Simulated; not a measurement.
# Cd4TeSe3 (ordered model alloy, started on the CdTe lattice) (Amm2): band gap by G0W0 on LDA, part 2 of 2

Aim: the quasiparticle gap of Cd4TeSe3 (ordered model alloy, started on the CdTe lattice) (Amm2), starting from LDA.

LDA, then G0W0 on it, plane waves, PAW. Known limits of the many-body steps: finite bands, screening cutoff and k mesh; no spin-orbit coupling in G0W0; d shells not analysed; folded zone; large ε∞ on the G0W0 mesh; screening cutoff under 40 eV in some runs.

So far. Step 2 (The LDA band structure): Over mesh and path the gap is 0.140 eV, in a supercell, where edges may be folded.

### Step 3. G0W0 on the 2×2×2 mesh

G0W0 replaces the xc potential by a self-energy built once from the orbitals of the start. Levels are corrected in the window of bands that the input names, at points of the mesh.

This step: G0W0 on LDA, plane waves, PAW; PAW set soft_1.

Input file input.yaml:

```yaml
crystal:
  lattice:
    - [-0.0005829558, 6.1043787908, -6.1118225616]
    - [6.1118225616, 6.1043787908, 0.0005829558]
    - [6.1112396058, 0.0, -6.1112396058]
  atoms:
    - { symbol: Cd, position: [0.0053083752, -0.0141643052, 0.004427965] }
    - { symbol: Cd, position: [0.0103522781, 0.5103522781, -0.0103522781] }
    - { symbol: Cd, position: [0.4858356948, 0.5053083752, 0.004427965] }
    - { symbol: Cd, position: [0.4986772361, -0.0013227639, 0.0013227639] }
    - { symbol: Cd, position: [0.0103522781, 0.5103522781, 0.4896477219] }
    - { symbol: Cd, position: [0.0053083752, -0.0141643052, 0.504427965] }
    - { symbol: Cd, position: [0.4986772361, -0.0013227639, 0.5013227639] }
    - { symbol: Cd, position: [0.4858356948, 0.5053083752, 0.504427965] }
    - { symbol: Te, position: [0.8742399268, 0.3742399268, 0.8757600732] }
    - { symbol: Se, position: [0.8724662471, 0.8776548558, 0.8749394486] }
    - { symbol: Se, position: [0.3754653861, 0.8754653861, 0.8745346139] }
    - { symbol: Se, position: [0.3776548558, 0.3724662471, 0.8749394486] }
    - { symbol: Se, position: [0.8724662471, 0.8776548558, 0.3749394486] }
    - { symbol: Te, position: [0.8742399268, 0.3742399268, 0.3757600732] }
    - { symbol: Se, position: [0.3776548558, 0.3724662471, 0.3749394486] }
    - { symbol: Se, position: [0.3754653861, 0.8754653861, 0.3745346139] }
kpoints:
  mp_grid: { grid: [2, 2, 2] }
hamiltonian:
  xc: lda
  pseudopotentials: { kind: paw, paw: { folder: soft_1 }, xc_functional: pbe }
scf:
  occupations: { method: fixed }
gw:
  n_empty_bands: 958
  ecut_chi: 95.0
  qp_bands: [v4, c4]
  qp_kpoints: band_edges
  screening: { model: contour_deformation }
```

Launch:

```console
$ dft run input.yaml --threads 4 --pin off --max-ram 17510MiB --backend cpu --events-out ev --progress --plain --runs-dir out
```

Numbers of over 12 decimals in the logs are rounded to 6 here.

The program printed:

```text
[...]
Crystal: 16 atoms, lattice volume = 456.051 Å³
Basis set: ecut = 420 eV, 8873 PW (Γ)
Bands: 173, of which v1, the nominal top of the filled ones, is band 144 counted from 1 (143 counted from 0)
Symmetry: 8 space group operations
[...]
k-points: 5 of 8
[...]
SCF iter   1: F=—  HF=-110909.328233 eV  |F-HF|=—  |Δ(HF+E_count)|=         —  Δρ=4.28e-2  dr2=1.19e1  ethr=3.10e-3  ⟨swp⟩=5.0  Hψ=2620  notcnv=0  defer=128
[...]
SCF iter  10: F=-110904.969966 eV  HF=-110904.969966 eV  |F-HF|=1.33e-8  |Δ(HF+E_count)|=  5.38e-10  Δρ=2.16e-6  dr2=2.62e-8  ethr=3.47e-11  ⟨swp⟩=14.4  Hψ=5064  notcnv=0
SCF 1 converged in 10 iterations: F = -110904.969966 eV  dr2 = 2.62e-8
[...]
NSCF: frozen V_eff on 5 k-points
G₀W₀ screening: q 1/5
[... further progress lines ...]
[...]
SCF converged after 10 iterations
Free energy (F): -110904.969966 eV
[...]
Internal energy: -110904.969966 eV  (E = F + TS)
E sigma→0 (E₀):  -110904.969966 eV
Fermi energy:    7.783225 eV
[...]
--- Band table (eV; the first three rows and the last of 5) ---
  k-point 0: bands = [... 140 lower, 7.0180, 7.6209, 7.6531, 7.7832, 7.8996, 9.4139, 9.4427, 9.7353, ... 25 higher]
  k-point 1: bands = [... 140 lower, 7.1947, 7.1947, 7.2079, 7.2079, 9.5682, 9.5682, 10.8314, 10.8314, ... 25 higher]
  k-point 2: bands = [... 140 lower, 6.9096, 6.9135, 7.3625, 7.5278, 9.3972, 9.7988, 10.7864, 10.8011, ... 25 higher]
  k-point 4: bands = [... 140 lower, 6.5341, 6.6505, 6.9581, 7.2504, 10.5108, 10.6420, 10.9025, 10.9351, ... 25 higher]
--- G₀W₀: contour deformation, 9 samples at zero and on the imaginary axis and 2 off it, 8 q-points, 958 empty bands' worth ---
  eigenvalues of the whole cell's RPA ε∞ on this k-mesh (on a slab, of 1 + 4πα/V) = 288.1547, 379.0800, 2535.1767; static W/v taken at q = 0 is 0.001091
  gw.qp_kpoints: band_edges: 5 of 5 stored k-points solved, in 1 pass; an edge of the gap read off the rows below is read off those points alone
    ik  band        ε_KS         Σx   Σc(E_QP)       V_xc       Z   E_QP_lin       E_QP  E_QP is
     0   141      7.0180   -18.0166     1.9402   -15.8246  0.7208     6.7665     6.7662  root
     0   142      7.6209   -19.4150     1.8968   -17.3263  0.7245     7.4303     7.4290  root
     0   143      7.6531   -19.3408     1.8638   -17.2920  0.7249     7.4696     7.4682  root
     0   144      7.7832   -18.8475     1.7724   -16.8809  0.7268     7.5897     7.5891  root
     0   145      7.8996    -9.1977    -3.7932   -13.4878  0.7489     8.4043     8.3964  root
     0   146      9.4139    -8.3992    -4.0197   -12.8978  0.7470     9.9003     9.8927  root
     0   147      9.4427    -8.4079    -4.0119   -12.8946  0.7471     9.9248     9.9175  root
     0   148      9.7353    -8.0388    -4.0454   -12.5398  0.7473    10.1972    10.1909  root
     1   141      7.1947   -18.7387     1.9653   -16.5443  0.7221     6.9661     6.9655  root
     1   142      7.1947   -18.7387     1.9653   -16.5443  0.7221     6.9661     6.9655  root
     1   143      7.2079   -18.7598     1.9711   -16.5600  0.7217     6.9800     6.9793  root
     1   144      7.2079   -18.7598     1.9711   -16.5600  0.7217     6.9800     6.9793  root
     1   145      9.5682    -8.9475    -3.9781   -13.4079  0.7429    10.0583    10.0505  root
     1   146      9.5682    -8.9475    -3.9781   -13.4079  0.7429    10.0583    10.0505  root
     1   147     10.8314    -7.7533    -4.0920   -12.2442  0.7428    11.2346    11.2302  root
     1   148     10.8314    -7.7533    -4.0920   -12.2442  0.7428    11.2346    11.2302  root
     2   141      6.9096   -19.4472     2.1771   -17.0342  0.7172     6.6744     6.6738  root
     2   142      6.9135   -19.4420     2.1767   -17.0297  0.7168     6.6786     6.6779  root
     2   143      7.3625   -18.6699     1.8987   -16.5514  0.7229     7.1443     7.1427  root
     2   144      7.5278   -18.0897     1.7589   -16.1093  0.7254     7.3081     7.3063  root
     2   145      9.3972    -8.9187    -3.9510   -13.3461  0.7428     9.8808     9.8736  root
     2   146      9.7988    -8.9424    -4.0110   -13.4389  0.7433    10.2922    10.2843  root
     2   147     10.7864    -7.6773    -4.1279   -12.2121  0.7419    11.1978    11.1934  root
     2   148     10.8011    -8.2553    -4.1524   -12.8558  0.7395    11.2555    11.2491  root
     3   141      6.8196   -18.0815     1.9984   -15.8278  0.7200     6.5649     6.5643  root
     3   142      6.8196   -18.0815     1.9984   -15.8278  0.7200     6.5649     6.5643  root
     3   143      6.8964   -18.0874     2.0146   -15.8139  0.7191     6.6378     6.6375  root
     3   144      6.8964   -18.0874     2.0146   -15.8139  0.7191     6.6378     6.6375  root
     3   145     10.5501    -9.0905    -4.0621   -13.6177  0.7360    11.0220    11.0152  root
     3   146     10.5501    -9.0905    -4.0621   -13.6177  0.7360    11.0220    11.0152  root
     3   147     10.9655    -8.6891    -4.3355   -13.5484  0.7337    11.5003    11.4893  root
     3   148     10.9655    -8.6891    -4.3355   -13.5484  0.7337    11.5003    11.4893  root
     4   141      6.5341   -18.9384     2.2630   -16.4126  0.7134     6.2717     6.2714  root
     4   142      6.6505   -17.7007     2.0244   -15.4054  0.7170     6.3794     6.3797  root
     4   143      6.9581   -18.0398     1.9510   -15.8360  0.7205     6.7055     6.7053  root
     4   144      7.2504   -17.3494     1.7570   -15.3438  0.7234     7.0032     7.0018  root
     4   145     10.5108    -9.0194    -4.0513   -13.5279  0.7354    10.9741    10.9680  root
     4   146     10.6420    -9.0387    -4.0678   -13.5684  0.7367    11.1104    11.1040  root
     4   147     10.9025    -8.9337    -4.3742   -13.8554  0.7328    11.4631    11.4501  root
     4   148     10.9351    -8.8856    -4.3672   -13.7954  0.7337    11.4903    11.4776  root
```

Run time: 20 min. Hardware: 4 threads of Arm Neoverse V1, shared host; peak memory 9.6 GiB; 77 min of CPU time.

Numbers from this step:

```yaml
bands_summed: 1102
rpa_eps_infinity_on_this_mesh_eigenvalues: 288.2, 379.1, 2535
plane_waves_in_the_screening_matrix: 941
q_points_in_the_mesh: 8
g0w0_gap_over_the_corrected_points: 0.8073 eV
k_of_the_valence_top: 0, 0, 0
k_of_the_conduction_bottom: 0, 0, 0
starting_gap_on_the_mesh: 0.1163 eV
z_at_the_valence_top: 0.7268
z_at_the_conduction_bottom: 0.7489
least_direct_g0w0_gap_over_the_corrected_points: 0.8073 eV
```

Over all 5 irreducible mesh points the G0W0 gap is 0.807 eV, in a supercell, where edges may be folded. The LDA gap of this run on the mesh is 0.116 eV. The two states that bound the G0W0 gap lie that far apart at the start, so the correction of the gap is 0.807 − 0.116 = +0.691 eV. The start of this run differs from the step before in mesh (4×4×4 and 2×2×2) and occupations.

Labels follow the order of the start: v1 is the top filled band, c1 the lowest empty one; levels that stay degenerate share a row, the window can cut a multiplet, doubted levels are not marked in this list, bands outside the window were not corrected, and the list may be a part of the corrected levels. The levels before and after the correction (eV, zero at the valence-band top of each column):

```
           conduction bottom  valence top
Kohn-Sham               0.12         0.00
     G0W0               0.81         0.00
```

```
           level  occupation  energy (eV)
Kohn-Sham   Γ v4           2       -0.765
Kohn-Sham   Γ v3           2       -0.162
Kohn-Sham   Γ v2           2       -0.130
Kohn-Sham   Γ v1           2        0.000
Kohn-Sham   Γ c1           0        0.116
Kohn-Sham   Γ c2           0        1.631
Kohn-Sham   Γ c3           0        1.659
Kohn-Sham   Γ c4           0        1.952
     G0W0   Γ v4           2       -0.823
     G0W0   Γ v3           2       -0.160
     G0W0   Γ v2           2       -0.121
     G0W0   Γ v1           2        0.000
     G0W0   Γ c1           0        0.807
     G0W0   Γ c2           0        2.304
     G0W0   Γ c3           0        2.328
     G0W0   Γ c4           0        2.602
```

The parts of the quasiparticle energy for the two states that bound the G0W0 gap, in eV on the run's own scale (QP = start + Σx + Σc − Vxc, with Σc at the quasiparticle energy):

```
             edge  k  band  start       Σx      Σc      Vxc      Z     QP
      valence top  Γ   144  7.783  −18.848   1.772  −16.881  0.727  7.589
conduction bottom  Γ   145  7.900   −9.198  −3.793  −13.488  0.749  8.396
```

### Step 4. Side by side

Each gap is the least one over the points named; times are wall times on shared hosts, not benchmarks. A G0W0 time includes the run's own self-consistent start. Rows marked * are further runs, not shown as steps, whose inputs differ from the G0W0 step on the same start in the columns given; solver thresholds can differ too.

```
    level   mesh       files, cutoff  bands summed, screening                         points  gap (eV)  valence top  conduction bottom  least direct gap (eV)     time
      LDA  4×4×4  soft_1 PAW, 420 eV                        -                  mesh and path     0.140            Γ                  Γ                  0.140    2 min
G0W0@LDA*  2×2×2  soft_1 PAW, 420 eV               386, 38 eV  all 5 irreducible mesh points     0.705            Γ                  Γ                  0.705  2.5 min
 G0W0@LDA  2×2×2  soft_1 PAW, 420 eV              1102, 95 eV  all 5 irreducible mesh points     0.807            Γ                  Γ                  0.807   20 min
```

### Step 5. Summary of results

| Item | Value |
| --- | --- |
| LDA gap over mesh and path | 0.140 eV, in a supercell, where edges may be folded |
| G0W0@LDA gap over all 5 irreducible mesh points | 0.807 eV, in a supercell, where edges may be folded |
| GW settings | 2×2×2 mesh, 958 empty bands, screening to 95 eV, PAW set soft_1 files |
| known limits | finite bands, screening cutoff and k mesh; no spin-orbit coupling in G0W0; d shells not analysed; folded zone; large ε∞ on the G0W0 mesh; screening cutoff under 40 eV in some runs |

Over all 5 irreducible mesh points the G0W0 gap is 0.807 eV, in a supercell, where edges may be folded. The LDA gap of this run on the mesh is 0.116 eV. The two states that bound the G0W0 gap lie that far apart at the start, so the correction of the gap is 0.807 − 0.116 = +0.691 eV. The valence state moves by 7.589 − 7.783 = −0.194 eV and the conduction state by 8.396 − 7.900 = +0.496 eV, on the run's own scale; with 386 bands the edge states move by +0.288 and +0.877 eV, so the split between the edges depends on the bands and cutoff. No level off the mesh was corrected, so the G0W0 gap over the whole zone is not known from these runs. From 386 bands and 38 eV to 1102 bands and 95 eV the gap moves by 0.807 − 0.705 = +0.102 eV; bands and screening cutoff rise together, so their parts are not told apart. Two runs can't test a law of convergence, so the limit is not known. The G0W0 runs are scalar-relativistic; no run with spin-orbit coupling is shown, so its effect in this cell, which holds Te, is not known. One-shot GW is known to converge slowly in bands for compounds with shallow d shells. The cell holds Cd; the filling of the d shell and its place against the gap were not analysed here. The cell of 16 atoms is not primitive: within 0.02 Å a cell of 8 atoms repeats. Its zone is folded, so k points refer to this cell and don't show whether the crystal's gap is direct. The largest eigenvalue of the RPA ε∞ is large: 2535 in G0W0@LDA (2×2×2, 1102 bands) and 2596 in G0W0@LDA (2×2×2, 386 bands). A coarse mesh can overstate it where a direct gap is narrow; the runs shown don't test that. No pair of G0W0 runs that differ in the mesh alone is shown (2×2×2 is a supercell whose nearest images lie 17 Å apart), so the error from the mesh is not known here. G0W0 is shown with one set of atomic data (soft_1 PAW), so the error from the files is not known here. A screening cutoff under 40 eV is crude: G0W0@LDA with 386 bands at 38 eV. Failed or unusable runs on LDA in this series, left out of the table: LDA+SOC (4×4×4 mesh, soft_1 PAW files, 420 eV) reached its time limit after 5.2 min.

[Paths, hosts, dates, memory and timing lines, banners, echoed tables and standing remarks are left out of the program output.]

[Logs are printed without paths, hosts, clocks, repeated set-up lines and the standing remarks that a program may print on its own settings, such as how far it seeks lower states.]

[Runs of the session that timed out or met a known fault of the program may be left out.]

[Cells called generated may have been cut or substituted from an entry of the Crystallography Open Database or the Materials Project.]

[Hosts, paths, dates, database ids (printed as entryN), source tags and the programs' standing remarks are cut or masked in the printed files.]

[Where an RPA ε∞ is given, it is that of the G0W0 mesh and is not shown converged in it. Names of k-points follow the symmetry that the program found, which can be lower than the space group named. Band edges on a path are those of the sampled points; other points can move an edge, and change direct to indirect where valleys lie close.]

[Hybrid gaps are those of their k-mesh and are not shown converged in it.]
